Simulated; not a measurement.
# Band gap of ZrS2 (1T monolayer) from density functionals to GW, part 2 of 2

What gap does each level of theory give for ZrS2 (1T monolayer), and in what time?

Density functionals, hybrids and G0W0, plane waves, PAW. Known limits of the many-body steps: finite bands, screening cutoff and k mesh; no spin-orbit coupling in G0W0; screening cutoff under 40 eV in some runs; crude mesh.

So far. Step 5 (HSE06 on the 6×6×1 mesh): Over mesh and listed points the gap is 1.903 eV, from k = Γ to k = (0.500, 0.000, 0.000). The least direct gap found is 2.580 eV, at k = Γ. HSE06 against LDA: 1.903 − 0.978 = +0.925 eV, with the same mesh, files and cutoff, and both edges at the same k points. Step 6 (PBE0 on the 6×6×1 mesh): Over mesh and listed points the gap is 2.583 eV, from k = Γ to k = (0.500, 0.000, 0.000). The least direct gap found is 3.260 eV, at k = Γ.

In doubt: masses and optical values from hybrid runs of this build are listed as unsure (step 8), which bears on the screening that GW takes from such a start.

## 7. G0W0@LDA, 6×6×1 mesh, 854 empty bands, screening to 110 eV

G0W0 replaces the xc potential by a self-energy built once from the orbitals of the start. Levels are corrected in the window of bands that the input names, at points of the mesh.

This step: G0W0 on LDA, plane waves, PAW.

File input.yaml:

```yaml
crystal:
  lattice:
    - [3.6110148621, 0.0, 0.0]
    - [-1.8055074311, 3.127230604, 0.0]
    - [0.0, 0.0, 28.9]
  atoms:
    - { symbol: Zr, position: [0.0, 0.0, 0.5] }
    - { symbol: S, position: [0.3333333333, 0.6666666667, 0.5497185751] }
    - { symbol: S, position: [0.6666666667, 0.3333333333, 0.4502814249] }
  periodic: [true, true, false]
kpoints:
  mp_grid: { grid: [6, 6, 1] }
hamiltonian:
  xc: lda
scf:
  occupations: { method: fixed }
  convergence: { dr2_threshold: 1.0e-10 }
gw:
  n_empty_bands: 854
  ecut_chi: 110.0
  qp_bands: [v2, c2]
  qp_kpoints: band_edges
  screening: { model: contour_deformation }
```

Run with:

```
$ dft run input.yaml --threads 3 --pin off --max-ram 92160MiB --backend cuda --events-out ev --progress --plain --runs-dir out --devices 1 --max-vram 13GiB
```

Numbers of over 12 decimals in the logs are rounded to 6 here.

Log:

```text
GPUs: using 1 of 1 available (devices: 1).
[...]
GPU FFT provider: cuFFT
GPU libraries: cuBLAS 13.8.2, cuFFT 12.4.0, cuSOLVER 12.3.4
Crystal: 3 atoms, lattice volume = 326.353 Å³
Basis set: ecut = 420 eV, 6301 PW (Γ)
Bands: 16, of which v1, the nominal top of the filled ones, is band 12 counted from 1 (11 counted from 0)
Symmetry: 12 space group operations
[...]
k-points: 7 of 36
[...]
1    14     -4.1395   -11.0068    -5.0178   -16.8204  0.6910    -3.3018    -3.3436  root
[...]
5    11     -8.4146   -17.9519     2.2921   -15.1923  0.6658    -8.8924    -8.8820  root
     5    12     -7.6898   -17.8886     2.2179   -15.1508  0.6784    -8.2262    -8.2097  root
     5    13     -4.7113   -10.4540    -4.5056   -15.6925  0.7008    -3.9469    -3.9783  root
     5    14     -3.4618   -10.5844    -5.4274   -16.8270  0.6782    -2.6106    -2.6467  root
[key lines of the parts left out:]
SCF converged after 9 iterations
Free energy (F): -5821.115101 eV
Fermi energy:    -6.502182 eV
```

Run time: 43 s. Hardware: 1 × NVIDIA H100 80GB HBM3 (shared by 6 runs) with 3 threads of AMD EPYC 7R13 (Zen 3), shared host; peak memory 2.7 GiB; 66 s of CPU time.

This step gave:

```yaml
bands_summed: 866
plane_waves_in_the_screening_matrix: 823
g0w0_gap_over_the_corrected_points: 2.172 eV
k_of_the_valence_top: 0, 0, 0
k_of_the_conduction_bottom: 0, -0.5, 0
starting_gap_on_the_mesh: 0.9784 eV
z_at_the_valence_top: 0.7033
z_at_the_conduction_bottom: 0.7106
least_direct_g0w0_gap_over_the_corrected_points: 2.894 eV
```

Over 6 of 7 irreducible mesh points the G0W0 gap is 2.172 eV, from k = Γ to k = (0.000, -0.500, 0.000). The LDA gap of this run on the mesh is 0.978 eV. The two states that bound the G0W0 gap lie that far apart at the start, so the correction of the gap is 2.172 − 0.978 = +1.194 eV.

## 8. G0W0@HSE06, 6×6×1 mesh, 397 empty bands, screening to 66 eV

This step: G0W0 on HSE06, plane waves, PAW.

Edit input.yaml of step 7 so:

```diff
@@ -13,9 +13,8 @@
 hamiltonian:
-  xc: lda
+  xc: hse06
 scf:
   occupations: { method: fixed }
-  convergence: { dr2_threshold: 1.0e-10 }
 gw:
-  n_empty_bands: 854
-  ecut_chi: 110.0
+  n_empty_bands: 397
+  ecut_chi: 66.0
   qp_bands: [v2, c2]
```

Log:

```text
GPUs: using 1 of 1 available (devices: 1).
[...]
GPU FFT provider: cuFFT
GPU libraries: cuBLAS 13.8.2, cuFFT 12.4.0, cuSOLVER 12.3.4
Crystal: 3 atoms, lattice volume = 326.353 Å³
Basis set: ecut = 420 eV, 6301 PW (Γ)
Bands: 16, of which v1, the nominal top of the filled ones, is band 12 counted from 1 (11 counted from 0)
Symmetry: 12 space group operations
[...]
k-points: 7 of 36
[...]
1    13     -4.4185    -9.8808    -4.0810   -14.6014  0.7678    -3.7693    -3.7790  root
     1    14     -3.5625   -10.4748    -4.4700   -15.5915  0.7544    -2.9037    -2.9159  root
[...]
5    11     -9.0720   -18.0601     2.2077   -15.7009  0.7380    -9.2242    -9.2235  root
     5    12     -8.2965   -17.9839     2.1345   -15.6703  0.7462    -8.4764    -8.4755  root
     5    13     -4.2049    -9.9264    -3.9918   -14.5400  0.7639    -3.5735    -3.5832  root
     5    14     -2.8020   -10.1925    -4.6971   -15.5071  0.7464    -2.1726    -2.1845  root
[key lines of the parts left out:]
Free energy (F): -5996.266950 eV
Fermi energy:    -6.983460 eV
```

Wall time 62 s (1 × NVIDIA H100 80GB HBM3 (shared by 6 runs) with 3 threads); peak memory 2.1 GiB.

This step gave:

```
bands summed                                    : 409
plane waves in the screening matrix             : 417
G0W0 gap over the corrected points              : 2.662 eV
k of the valence top                            : 0, 0, 0
k of the conduction bottom                      : 0, -0.5, 0
starting gap on the mesh                        : 1.903 eV
Z at the valence top                            : 0.7653
Z at the conduction bottom                      : 0.7720
least direct G0W0 gap over the corrected points : 3.381 eV
```

Over 6 of 7 irreducible mesh points the G0W0 gap is 2.662 eV, from k = Γ to k = (0.000, -0.500, 0.000). The HSE06 gap of this run on the mesh is 1.903 eV. The two states that bound the G0W0 gap lie that far apart at the start, so the correction of the gap is 2.662 − 1.903 = +0.759 eV. G0W0@HSE06 against G0W0@LDA with 409 bands (a further run, in the table below): 2.662 − 2.079 = +0.583 eV, with the same mesh, files and cutoffs, and both edges at the same k points.

## 9. The ladder

Each gap is the least one over the points named; times are wall times on shared hosts, not benchmarks. A G0W0 time includes the run's own self-consistent start. Runs with listed points see these and the mesh alone, so an edge that moves elsewhere is missed. Rows marked * are further runs, not shown as steps, whose inputs differ from the G0W0 step on the same start in the columns given; solver thresholds can differ too. Symmetry makes (0.500, 0.000, 0.000) and (0.000, -0.500, 0.000) one point.

```tsv
level	mesh	files, cutoff	bands summed, screening	points	gap (eV)	valence top	conduction bottom	least direct gap (eV)	time
LDA	6×6×1	soft_2 PAW, 420 eV	-	mesh and path	0.978	Γ	(0.500, 0.000, 0.000)	1.556	11 s
LDA+SOC	9×9×1	soft_2 PAW, 420 eV	-	mesh and path	0.943	Γ	(0.500, 0.000, 0.000)	1.519	13 s
r2SCAN	9×9×1	soft_2 PAW, 500 eV	-	mesh and listed points	1.429	Γ	(0.500, 0.000, 0.000)	2.014	12 s
HSE06	6×6×1	soft_2 PAW, 420 eV	-	mesh and listed points	1.903	Γ	(0.500, 0.000, 0.000)	2.580	22 s
PBE0	6×6×1	soft_2 PAW, 420 eV	-	mesh and listed points	2.583	Γ	(0.500, 0.000, 0.000)	3.260	18 s
G0W0@LDA*	6×6×1	soft_2 PAW, 420 eV	152, 33 eV	6 of 7 irreducible mesh points	2.025	Γ	(0.000, -0.500, 0.000)	2.774	11 s
G0W0@LDA*	6×6×1	soft_2 PAW, 420 eV	409, 66 eV	6 of 7 irreducible mesh points	2.079	Γ	(0.000, -0.500, 0.000)	2.808	21 s
G0W0@LDA	6×6×1	soft_2 PAW, 420 eV	866, 110 eV	6 of 7 irreducible mesh points	2.172	Γ	(0.000, -0.500, 0.000)	2.894	43 s
G0W0@LDA*	6×6×1	soft_2 PAW, 420 eV	1582, 165 eV	6 of 7 irreducible mesh points	2.226	Γ	(0.000, -0.500, 0.000)	2.949	1.8 min
G0W0@LDA*	12×12×1	soft_2 PAW, 420 eV	409, 66 eV	14 of 19 irreducible mesh points	2.182	Γ	(0.000, -0.500, 0.000)	2.906	69 s
G0W0@LDA*	3×3×1	soft_2 PAW, 420 eV	409, 66 eV	2 of 3 irreducible mesh points	1.848	Γ	(0.000, 0.333, 0.000)	2.401	13 s
G0W0@HSE06	6×6×1	soft_2 PAW, 420 eV	409, 66 eV	6 of 7 irreducible mesh points	2.662	Γ	(0.000, -0.500, 0.000)	3.381	62 s
```

## 10. Outcome

| Quantity | Value |
| --- | --- |
| LDA, over mesh and path | 0.978 eV |
| LDA+SOC, over mesh and path | 0.943 eV |
| r2SCAN, over mesh and listed points | 1.429 eV |
| HSE06, over mesh and listed points | 1.903 eV |
| PBE0, over mesh and listed points | 2.583 eV |
| G0W0@LDA (866 bands, 6×6×1), over 6 of 7 irreducible mesh points | 2.172 eV |
| G0W0@HSE06, over 6 of 7 irreducible mesh points | 2.662 eV |
| known limits | finite bands, screening cutoff and k mesh; no spin-orbit coupling in G0W0; screening cutoff under 40 eV in some runs; crude mesh |

**Reading.** The rows run from 0.943 eV (LDA+SOC) to 2.662 eV (G0W0@HSE06). They differ in mesh, plane-wave cutoff, bands and screening cutoff of G0W0 and the points over which the gap was sought as well as in level, so only pairs that share these are like for like. HSE06 against LDA: 1.903 − 0.978 = +0.925 eV, with the same mesh, files and cutoff, and both edges at the same k points. PBE0 against HSE06: 2.583 − 1.903 = +0.680 eV, with the same mesh, files and cutoff, and both edges at the same k points. G0W0@HSE06 against G0W0@LDA with 409 bands: 2.662 − 2.079 = +0.583 eV, with the same mesh, files and cutoffs, and both edges at the same k points. G0W0@LDA (866 bands, 6×6×1) moves the gap of its own start on the mesh by 2.172 − 0.978 = +1.194 eV, between the same two levels. Both edges that LDA shows over mesh and path lie at k points where levels were corrected. Levels at other points were not corrected, so a lower G0W0 gap elsewhere in the zone is not ruled out. G0W0@HSE06 moves the gap of its own start on the mesh by 2.662 − 1.903 = +0.759 eV, between the same two levels. Both edges that HSE06 shows over mesh and listed points lie at k points where levels were corrected. Levels at other points were not corrected, so a lower G0W0 gap elsewhere in the zone is not ruled out. What spin-orbit coupling does to the G0W0 levels was not computed, so no sum with the G0W0 gap is formed. For G0W0@LDA: from 152 bands and 33 eV to 1582 bands and 165 eV the gap moves by 2.226 − 2.025 = +0.201 eV (rung by rung 2.025, 2.079, 2.172, 2.226 eV); bands and screening cutoff rise together, so their parts are not told apart. A line in one over the bands through the two highest rungs gives 2.226 + (2.226 − 2.172) × 866 / (1582 − 866) = 2.291 eV, and through the pair below 2.172 + (2.172 − 2.079) × 409 / (866 − 409) = 2.255 eV. The two differ by 0.036 eV, not under the 0.030 eV asked, so the law does not hold well over these rungs and the limit is not known. The other G0W0 rows are shown at one basis each (409 bands), so their distance from the limit is not known here. With the 12×12×1 mesh in place of the 6×6×1 mesh and all else as in the G0W0@LDA row with 409 bands, the gap differs by 2.182 − 2.079 = +0.103 eV, and that of the start by 0.987 − 0.978 = +0.009 eV. With the 3×3×1 mesh in place of the 6×6×1 mesh and all else as in the G0W0@LDA row with 409 bands, the gap differs by 1.848 − 2.079 = −0.231 eV, and that of the start by 1.088 − 0.978 = +0.110 eV; an edge lies at another k point, so this need not be the shift of one pair of states. For the further run with 409 bands on the 12×12×1 mesh, the program warns: eigensolver not converged. For the further run with 409 bands on the 3×3×1 mesh, the program warns: eigensolver not converged. The G0W0 runs are scalar-relativistic. G0W0 is shown with one set of atomic data (soft_2 PAW), so the error from the files is not known here. A screening cutoff under 40 eV is crude: G0W0@LDA with 152 bands at 33 eV. The 3×3×1 mesh is crude for this cell: the images of its supercell lie only 11 Å apart.

[Paths, hosts, dates, memory and timing lines, banners, echoed tables and standing remarks are left out of the program output.]

[Logs are printed without paths, hosts, clocks, repeated set-up lines and the standing remarks that a program may print on its own settings, such as how far it seeks lower states.]

[Runs of the session that timed out or met a known fault of the program may be left out.]

[Cells called generated may have been cut or substituted from an entry of the Crystallography Open Database or the Materials Project.]

[Hosts, paths, dates, database ids (printed as entryN), source tags and the programs' standing remarks are cut or masked in the printed files.]
